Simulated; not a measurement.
# Simulated STM of Pb(111)-(2x2)-P, fcc site, part 2 of 3

Aim: Tersoff-Hamann images and vacuum spectra of Pb(111)-(2x2)-P, fcc site.

Plane-wave DFT, LDA, built-in PAW (the session's first sound run).

So far, work function, upper face (eV): step 2 (relaxation) 4.94.

**3. Images and spectra**

This step: plane-wave DFT, LDA, built-in PAW; Tersoff-Hamann images.

In the Tersoff-Hamann model the current follows the density of the states between the Fermi level and the bias, at the tip's place. That density is a faint tail, so the mesh is dense, empty bands are added and converged tightly, and narrow windows give the spectrum.

input.yaml reads:

```yaml
crystal:
  lattice:
    - [7.0003571337, 0.0, 0.0]
    - [3.5001785669, 6.0624871134, 0.0]
    - [0.0, 0.0, 27.17776683]
  atoms:
    - { symbol: Pb, position: [0.0, 0.0, 0.3127556452] }
    - { symbol: Pb, position: [0.0, 0.5, 0.3127556452] }
    - { symbol: Pb, position: [0.5, 0.0, 0.3127556452] }
    - { symbol: Pb, position: [0.5, 0.5, 0.3127556452] }
    - { symbol: Pb, position: [0.1666666667, 0.1666666667, 0.4179108572] }
    - { symbol: Pb, position: [0.1666666667, 0.6666666667, 0.4179108572] }
    - { symbol: Pb, position: [0.6666666667, 0.1666666667, 0.4179108572] }
    - { symbol: Pb, position: [0.6666666667, 0.6666666667, 0.4179108572] }
    - { symbol: Pb, position: [0.3341138418, 0.3341138418, 0.5221631008] }
    - { symbol: Pb, position: [0.3341138418, 0.8317723164, 0.5221631008] }
    - { symbol: Pb, position: [0.8317723164, 0.3341138418, 0.5221631008] }
    - { symbol: Pb, position: [0.8333333333, 0.8333333333, 0.5131434334] }
    - { symbol: Pb, position: [-0.0047646317, -0.0047646317, 0.6233809203] }
    - { symbol: Pb, position: [-0.0047646317, 0.5095292634, 0.6233809203] }
    - { symbol: Pb, position: [0.5095292634, -0.0047646317, 0.6233809203] }
    - { symbol: Pb, position: [0.5, 0.5, 0.6192452985] }
    - { symbol: P, position: [0.1666666667, 0.1666666667, 0.6831840984] }
kpoints:
  mp_grid: { grid: [12, 12, 1] }
hamiltonian:
  xc: lda
scf:
  occupations: { method: fermi_dirac, width: 0.05 }
  convergence: { dr2_threshold: 1.0e-09 }
  n_extra_bands: 33
efield:
  axis: 3
  dipole_correction: true
  ramp_position: 0.97
  ramp_width: 0.06
output:
  band_densities:
    - { e_range: [-0.1, 0] }
    - { e_range: [-0.5, 0] }
    - { e_range: [-1.0, 0] }
    - { e_range: [0, 0.1] }
    - { e_range: [0, 0.5] }
    - { e_range: [0, 1.0] }
    - { e_range: [-2.0, -1.8] }
    - { e_range: [-1.8, -1.6] }
    - { e_range: [-1.6, -1.4] }
    - { e_range: [-1.4, -1.2] }
    - { e_range: [-1.2, -1.0] }
    - { e_range: [-1.0, -0.8] }
    - { e_range: [-0.8, -0.6] }
    - { e_range: [-0.6, -0.4] }
    - { e_range: [-0.4, -0.2] }
    - { e_range: [-0.2, 0.0] }
    - { e_range: [0.0, 0.2] }
    - { e_range: [0.2, 0.4] }
    - { e_range: [0.4, 0.6] }
    - { e_range: [0.6, 0.8] }
    - { e_range: [0.8, 1.0] }
    - { e_range: [1.0, 1.2] }
    - { e_range: [1.2, 1.4] }
    - { e_range: [1.4, 1.6] }
    - { e_range: [1.6, 1.8] }
    - { e_range: [1.8, 2.0] }
  band_residual_tolerance: 0.0001
  dos: { projected: true, e_range: [-5, 4] }
  write_potential: true
  write_density: true
  volumetric_format: npy
```

Run with:

```
dft run input.yaml --threads 4 --pin off --max-ram 12288MiB --backend cpu --events-out ev --progress --plain --runs-dir out
```

Numbers of over 12 decimals in the logs are rounded to 6 here.

Output:

```text
[...]
Crystal: 17 atoms, lattice volume = 1153.413 Å³
Basis set: ecut = 420 eV, 22465 PW (Γ)
Bands: 148, of which v1, the nominal top of the filled ones, is band 115 counted from 1 (114 counted from 0)
Symmetry: 6 space group operations
[...]
k-points: 19 of 144 (time reversal used)
[...]
SCF iter   1: F=—  HF=-186360.703690 eV  |F-HF|=—  |Δ(HF+E_count)|=         —  Δρ=3.54e-3  dr2=6.40e-1  ethr=1.77e-3  p=-0.204 e·Å  D=-3.21e-2 V/Å  ΔV_dip=0.87 eV  dr2_dipole=2.13e-1  V_vac-E_F(+/−)=4.99/4.11 eV  ⟨swp⟩=8.3  Hψ=12634  notcnv=0  defer=226
[...]
SCF iter   9: F=-186360.648499 eV  HF=-186360.648499 eV  |F-HF|=3.78e-10  |Δ(HF+E_count)|=   1.22e-9  Δρ=1.59e-7  dr2=6.11e-10  ethr=1.00e-12  p=-0.188 e·Å  D=-2.95e-2 V/Å  ΔV_dip=0.80 eV  dr2_dipole=1.08e-10  V_vac-E_F(+/−)=4.91/4.11 eV  ⟨swp⟩=18.9  Hψ=20951  notcnv=0
SCF 1 converged in 9 iterations: F = -186360.648499 eV  dr2 = 6.11e-10
[...]
SCF converged after 9 iterations
Free energy (F): -186360.648499 eV
[...]
Internal energy: -186360.587299 eV  (E = F + TS)
E sigma→0 (E₀):  -186360.617899 eV
Entropy (-TS):   -0.061201 eV (-3.600 meV/atom)
Fermi energy:    2.013454 eV
Dipole field:    D = -0.029552 V/Å  (p = -0.188368 e·Å, saw-weighted, corrected)
Work function:   Φ+ = 4.9089 eV   Φ− = 4.1057 eV
[...]
--- Band table (eV; the first three rows and the last of 19) ---
  k-point 0: bands = [... 111 lower, 1.1545, 1.1545, 2.7381, 2.8509, 3.0780, 3.0780, 3.3173, 3.6147, ... 29 higher]
  k-point 1: bands = [... 111 lower, 1.1447, 1.1546, 2.5331, 2.7251, 2.9981, 3.1459, 3.3577, 3.6602, ... 29 higher]
  k-point 2: bands = [... 111 lower, 1.1158, 1.1664, 2.1321, 2.5719, 2.8047, 3.1123, 3.4177, 3.4715, ... 29 higher]
  k-point 18: bands = [... 111 lower, 1.5777, 1.8265, 1.8554, 2.0280, 2.1971, 2.2865, 2.4366, 2.5650, ... 29 higher]
--- Band densities, each state counted as filled ---
  window                                       electrons  max residual (eV)  cut levels
  e_range: [-0.1, 0]                            0.708333             2.3e-6           0
  e_range: [-0.5, 0]                            4.125000             2.4e-6           0
  e_range: [-1, 0]                              9.972222             2.4e-6           0
  e_range: [0, 0.1]                             0.861111             1.8e-5           0
  e_range: [0, 0.5]                             3.694444             4.5e-5           0
  e_range: [0, 1]                               8.625000             4.5e-5           0
  e_range: [-2, -1.8]                           1.986111             1.3e-6           0
  e_range: [-1.8, -1.6]                         2.097222             1.4e-6           0
  e_range: [-1.6, -1.4]                         1.944444             1.6e-6           0
  e_range: [-1.4, -1.2]                         1.708333             1.9e-6           0
  e_range: [-1.2, -1]                           1.750000             1.5e-6           0
  e_range: [-1, -0.8]                           3.041667             1.9e-6           0
  e_range: [-0.8, -0.6]                         1.888889             2.3e-6           0
  e_range: [-0.6, -0.4]                         2.069444             2.4e-6           0
  e_range: [-0.4, -0.2]                         1.666667             2.0e-6           0
  e_range: [-0.2, 0]                            1.305556             2.3e-6           0
  e_range: [0, 0.2]                             1.055556             2.9e-5           0
  e_range: [0.2, 0.4]                           1.861111             4.5e-5           0
  e_range: [0.4, 0.6]                           1.930556             4.0e-5           0
  e_range: [0.6, 0.8]                           1.444444             3.8e-5           0
  e_range: [0.8, 1]                             2.333333             4.2e-5           0
  e_range: [1, 1.2]                             2.416667             4.3e-5           0
  e_range: [1.2, 1.4]                           2.513889             4.1e-5           0
  e_range: [1.4, 1.6]                           2.291667             3.3e-5           0
  e_range: [1.6, 1.8]                           2.805556             4.5e-5           0
  e_range: [1.8, 2]                             1.513889             3.5e-5           0
```

It took 1.7 min on 4 threads of Intel Xeon Platinum 8488C (Sapphire Rapids), shared host; peak memory 5.3 GiB; 6.5 min of CPU time.

The column dr2 measures how far the density is from self-consistency, as an energy; F and HF (Harris–Foulkes) agree once it is small.

Numbers from this step:

- energy at zero smearing: -186360.6179 eV
- work function, upper face: 4.909 eV
- work function, lower face: 4.106 eV
- dipole along the normal: -0.1884 e·Å
- decay constant at -0.1 V: 1.301 Å⁻¹
- decay constant at -0.5 V: 1.293 Å⁻¹
- decay constant at -1 V: 1.326 Å⁻¹
- decay constant at +0.1 V: 1.245 Å⁻¹
- decay constant at +0.5 V: 1.233 Å⁻¹
- decay constant at +1 V: 1.157 Å⁻¹
- step between the vacuum levels: 0.8032 eV

Tip height over the top atom over a1 and a2. Constant current at the density 4.828e-07 e/Å^3, sample bias +0.1 V.

Values in Å, 12 rows by 16 columns, each cell a mean:
```
3.47 3.58 3.68 3.73 3.76 3.76 3.72 3.66 3.54 3.42 3.23 3.07 2.95 2.97 3.13 3.29
3.22 3.35 3.47 3.54 3.60 3.61 3.59 3.55 3.46 3.36 3.20 3.07 2.93 2.89 2.94 3.05
3.02 3.10 3.20 3.28 3.35 3.38 3.39 3.36 3.30 3.23 3.12 3.04 2.96 2.93 2.92 2.95
3.07 3.05 3.03 3.04 3.06 3.09 3.10 3.10 3.07 3.05 3.02 3.02 3.05 3.07 3.09 3.09
3.31 3.26 3.16 3.07 2.95 2.88 2.82 2.81 2.82 2.86 2.95 3.05 3.17 3.25 3.31 3.33
3.54 3.51 3.43 3.33 3.15 2.99 2.79 2.68 2.65 2.73 2.92 3.09 3.28 3.39 3.49 3.53
3.71 3.70 3.65 3.58 3.44 3.29 3.05 2.85 2.69 2.72 2.92 3.12 3.35 3.49 3.61 3.67
3.81 3.82 3.80 3.76 3.66 3.54 3.34 3.15 2.91 2.82 2.93 3.12 3.37 3.52 3.67 3.75
3.85 3.88 3.88 3.86 3.80 3.72 3.56 3.40 3.16 2.99 2.95 3.09 3.33 3.51 3.68 3.77
3.84 3.88 3.91 3.90 3.87 3.81 3.70 3.57 3.36 3.18 3.02 3.05 3.25 3.43 3.63 3.74
3.78 3.85 3.89 3.90 3.89 3.85 3.77 3.67 3.50 3.32 3.11 3.03 3.13 3.30 3.52 3.66
3.66 3.75 3.82 3.85 3.85 3.83 3.78 3.70 3.56 3.41 3.19 3.05 3.02 3.13 3.34 3.50
```
Columns: a1 from 0 to 0.958; rows upwards: a2 from 0 to 0.958.

Tip height over the top atom over a1 and a2. Constant current at the density 1.073e-05 e/Å^3, sample bias +1 V.

Values in Å, 12 rows by 16 columns, each cell a mean:
```
3.41 3.54 3.66 3.73 3.77 3.76 3.71 3.63 3.49 3.36 3.20 3.10 3.04 3.05 3.14 3.25
3.20 3.30 3.42 3.50 3.57 3.59 3.56 3.51 3.41 3.31 3.18 3.10 3.03 3.01 3.04 3.09
3.07 3.11 3.19 3.25 3.32 3.36 3.36 3.34 3.27 3.21 3.13 3.08 3.04 3.03 3.03 3.04
3.10 3.08 3.07 3.08 3.11 3.14 3.16 3.15 3.13 3.10 3.07 3.07 3.08 3.10 3.11 3.11
3.26 3.22 3.16 3.10 3.05 3.03 3.03 3.03 3.03 3.03 3.05 3.09 3.16 3.22 3.27 3.28
3.49 3.46 3.38 3.29 3.17 3.09 3.02 3.00 2.99 3.01 3.06 3.13 3.25 3.35 3.44 3.48
3.69 3.68 3.62 3.54 3.41 3.28 3.13 3.05 3.00 3.01 3.07 3.17 3.32 3.45 3.58 3.65
3.82 3.84 3.82 3.76 3.64 3.51 3.33 3.18 3.06 3.02 3.06 3.17 3.34 3.49 3.65 3.75
3.88 3.93 3.94 3.90 3.82 3.71 3.53 3.37 3.18 3.07 3.05 3.13 3.31 3.47 3.66 3.78
3.87 3.94 3.98 3.97 3.92 3.84 3.69 3.54 3.33 3.17 3.07 3.09 3.23 3.39 3.60 3.74
3.78 3.88 3.95 3.97 3.94 3.89 3.77 3.64 3.44 3.28 3.12 3.07 3.13 3.26 3.47 3.62
3.63 3.74 3.84 3.89 3.89 3.86 3.78 3.67 3.50 3.35 3.18 3.09 3.07 3.14 3.30 3.45
```
Columns: a1 from 0 to 0.958; rows upwards: a2 from 0 to 0.958.

Tip height over the top atom over a1 and a2. Constant current at the density 3.427e-07 e/Å^3, sample bias -0.1 V.

Ten even steps from '_' (3.00 Å) to '@' (3.78 Å):
```
**##%%%%%%@@@@@@@@%%%%%%##**++++==--------==++++
++**####%%%%%%%%%%%%%%####**++++==----------==++
==++****################****++====------------==
====++++********##********++++====--------------
----======++++++++++++++++======----------------
----------==================--------------------
------------------------------------------------
==------::::::::::::::::::::::::::------========
======----::::................::::----======++++
++++++==----::....__________....::----==++++++++
******++====--::..____________..::--====++******
######****++==--::..__________..::--==++****####
%%%%%%####**++==--::..________..::--==++**####%%
%%%%%%%%%%##**++==--::..______..::--==++**##%%%%
@@@@@@@@%%%%##**++==--::..____..::--==++**##%%%%
@@@@@@@@@@@@%%####++==--::......::--==++####%%@@
@@@@@@@@@@@@@@%%##**++==--::....::--==++**##%%@@
@@@@@@@@@@@@@@@@%%##**++==--::::::--==++**##%%@@
@@@@@@@@@@@@@@@@@@%%##**++==--::::--==++**##%%@@
@@@@@@@@@@@@@@@@@@%%%%##**==----::----==**##%%%%
@@@@@@@@@@@@@@@@@@@@%%##**++==--------==++**##%%
%%@@@@@@@@@@@@@@@@@@%%%%##**++==------==++**##%%
%%%%@@@@@@@@@@@@@@@@%%%%##**++==--------==++**##
##%%%%@@@@@@@@@@@@@@%%%%##**++====------====++**
```
Columns: a1 from 0 to 0.958; rows upwards: a2 from 0 to 0.958.

Tip height over the top atom over a1 and a2. Constant current at the density 2.249e-06 e/Å^3, sample bias -0.5 V.

Values in Å, 12 rows by 16 columns, each cell a mean:
```
3.40 3.53 3.66 3.73 3.77 3.76 3.71 3.63 3.49 3.35 3.17 3.07 3.00 3.02 3.10 3.22
3.16 3.27 3.40 3.48 3.55 3.57 3.55 3.49 3.39 3.28 3.15 3.06 3.00 2.99 3.01 3.06
3.02 3.06 3.13 3.20 3.27 3.31 3.31 3.29 3.22 3.15 3.07 3.03 3.00 3.00 3.00 3.00
3.05 3.02 3.00 3.01 3.04 3.06 3.08 3.08 3.05 3.02 3.00 3.00 3.03 3.06 3.08 3.07
3.23 3.18 3.09 3.03 2.97 2.97 2.97 2.98 2.97 2.96 2.97 3.01 3.10 3.17 3.24 3.26
3.48 3.45 3.35 3.24 3.10 3.02 2.97 2.96 2.96 2.96 2.99 3.06 3.20 3.31 3.42 3.47
3.69 3.68 3.62 3.53 3.37 3.22 3.06 2.99 2.97 2.97 3.01 3.09 3.27 3.42 3.57 3.65
3.83 3.85 3.82 3.76 3.63 3.49 3.27 3.11 2.99 2.96 2.99 3.09 3.29 3.47 3.65 3.75
3.89 3.94 3.94 3.91 3.82 3.71 3.51 3.32 3.11 3.00 2.98 3.05 3.25 3.44 3.65 3.78
3.88 3.95 3.99 3.98 3.92 3.84 3.69 3.52 3.28 3.11 2.99 3.01 3.17 3.36 3.59 3.74
3.79 3.89 3.96 3.97 3.95 3.90 3.78 3.64 3.43 3.24 3.06 3.01 3.08 3.22 3.45 3.62
3.63 3.75 3.85 3.89 3.90 3.87 3.78 3.68 3.50 3.33 3.14 3.04 3.02 3.09 3.27 3.44
```
Columns: a1 from 0 to 0.958; rows upwards: a2 from 0 to 0.958.

Density over a1 and a2. Constant height 3.5 Å over the top atom, sample bias +0.5 V.

Ten even steps from '_' (0.51 × 1e-6 e/Å³) to '@' (7.53 × 1e-6 e/Å³):
```
::--==++++********++++==--::......________......
..::----====++++++====----::......__________....
....::::----========----::::......____________..
........::::::------::::::........______________
____........::::::::::::........________________
________......................__________________
________________________________________________
..______________________________________........
......________________________________..........
..........__________________________............
::::::......________________________......::::::
------::::....______________________....::::----
======----::::..____________________..::::----==
++++++++==--::::..__________________..::::--==++
********++====--::..________________..::--====++
##########**++==--::..______________..::--==++**
##%%%%%%%%##**++==--::..____________..::--==++**
##%%@@@@@@%%##**++==::::..__________..::::==++**
##%%@@@@@@@@%%##**==--::....________....::--==**
##%%@@@@@@@@@@%%##++==--::....______....::--==++
**##%%@@@@@@@@%%##**++--::....________....::--++
++**##%%@@@@@@%%##**++==--::....______....::--==
==++**##%%%%%%%%##**++==--::....________....::--
--==++**##########**++==--::......______......::
```
Columns: a1 from 0 to 0.958; rows upwards: a2 from 0 to 0.958.

Local density of states 4 A over the top atom against energy, zero at the Fermi level; values in e/(Å³ eV):

```
energy (eV)  mean over the cell  over P (atom 17)  over Pb (atom 13)
      -1.90              1.5e-6            7.1e-6             1.7e-6
      -1.70              1.6e-6            6.4e-6             1.7e-6
      -1.50              2.6e-6            1.1e-5             2.9e-6
      -1.30              2.0e-6            6.9e-6             2.4e-6
      -1.10              2.7e-6            1.1e-5             3.0e-6
      -0.90              8.1e-6            3.6e-5             9.0e-6
      -0.70              3.6e-6            1.9e-5             3.6e-6
      -0.50              1.4e-6            6.5e-6             1.6e-6
      -0.30              1.1e-6            3.5e-6             1.2e-6
      -0.10              1.1e-6            3.6e-6             1.3e-6
      -0.05              9.3e-7            1.9e-6             1.2e-6
       0.05              1.4e-6            3.8e-6             1.7e-6
       0.10              8.2e-7            2.2e-6             1.0e-6
       0.30              1.9e-6            5.4e-6             2.3e-6
       0.50              3.1e-6            7.7e-6             3.8e-6
       0.70              4.3e-6            1.4e-5             4.8e-6
       0.90              6.7e-6            2.3e-5             7.1e-6
       1.10              1.0e-5            3.8e-5             1.1e-5
       1.30              9.4e-6            3.9e-5             9.0e-6
       1.50              7.5e-6            1.2e-5             7.8e-6
       1.70              1.5e-5            2.7e-5             1.6e-5
       1.90              1.1e-5            2.0e-5             1.1e-5
```

States from -0.5 to 0 eV. Table of planar mean of the window's density by height over the top atom:

```csv
height over the top atom (Å),planar mean of the window's density (e/Å³)
1.50,3.9e-4
1.75,2.1e-4
2.00,1.1e-4
2.25,5.7e-5
2.50,3.0e-5
2.75,1.6e-5
3.00,8.2e-6
3.25,4.3e-6
3.50,2.2e-6
3.75,1.2e-6
4.00,6.2e-7
4.25,3.2e-7
4.50,1.7e-7
4.75,8.9e-8
5.00,4.7e-8
5.25,2.5e-8
5.50,1.3e-8
5.75,6.9e-9
6.00,3.6e-9
6.25,1.9e-9
6.50,1.0e-9
6.75,5.5e-10
7.00,3.0e-10
```

Projected DOS per atom over height of the atomic layer and energy from the Fermi level. Layers: Pb4 Pb4 Pb4 Pb4 P from below.

Ten even steps from '_' (0.00 states/eV) to '@' (1.61 states/eV), each cell a mean:
```
----------
====--====
++++==++::
====--==::
======--..
++====--::
++==----::
==------::
--::--::::
--::::::::
--::::----
==----==@@
--::::::##
----::::**
++====--++
--++==--==
::------**
..::::::--
__....____
__________
__________
__________
```
Columns: height of the atomic layer (Å) from 8.5 to 18.6 (not evenly spaced); rows upwards: energy from the Fermi level (eV) from -4.97 to 3.92.

Band density in the ca plane at fractional y = 0.167, with atoms of Pb and P within 0.2 Å of it.

Values in units of 1e-3 Å⁻³, 10 rows by 16 columns, each cell a mean:
```
0.8 1.3 1.1 1.1 2.2 2.0 1.8 1.6 1.1 0.9 0.2 0.0 0.0 0.0 0.0 0.0
0.8 1.2 0.9 0.9 2.6 1.9 1.5 2.0 0.9 0.2 0.0 0.0 0.0 0.0 0.0 0.0
0.8 1.3 0.9 0.5 1.5 1.0 0.8 1.6 0.9 0.2 0.0 0.0 0.0 0.0 0.0 0.0
0.8 1.1 0.9 0.4 1.2 0.7 0.6 1.5 0.9 0.2 0.0 0.0 0.0 0.0 0.0 0.0
0.8 1.3 0.9 0.8 2.3 1.6 1.2 1.9 0.9 0.2 0.0 0.0 0.0 0.0 0.0 0.0
0.8 1.1 0.9 1.1 2.5 2.1 1.8 1.8 0.9 0.5 0.1 0.0 0.0 0.0 0.0 0.0
0.7 1.8 1.5 0.9 1.7 1.5 1.5 1.2 2.2 2.4 0.3 0.0 0.0 0.0 0.0 0.0
0.7 1.5 1.0 0.5 0.9 0.7 0.6 0.7 3.6 3.8 0.5 0.0 0.0 0.0 0.0 0.0
0.6 1.2 0.7 0.4 0.8 0.5 0.4 0.6 2.5 2.3 0.4 0.0 0.0 0.0 0.0 0.0
0.7 1.8 1.4 0.7 1.3 1.1 1.1 1.0 3.4 3.7 0.4 0.0 0.0 0.0 0.0 0.0
```
Columns run along c (16.0 Å, from fractional 0.36 to 0.95 of the cell), rows up along a (7.0 Å). Atoms in or near the plane, at fractional coordinates: Pb at (0.42, 0.17), Pb at (0.42, 0.67), P at (0.68, 0.17).

(Part 2 of 3 ends here.)

[Logs are printed without paths, hosts, clocks, repeated set-up lines and the standing remarks that a program may print on its own settings, such as how far it seeks lower states.]

[Hosts, paths, dates, database ids (printed as entryN), source tags and the programs' standing remarks are cut or masked in the printed files.]
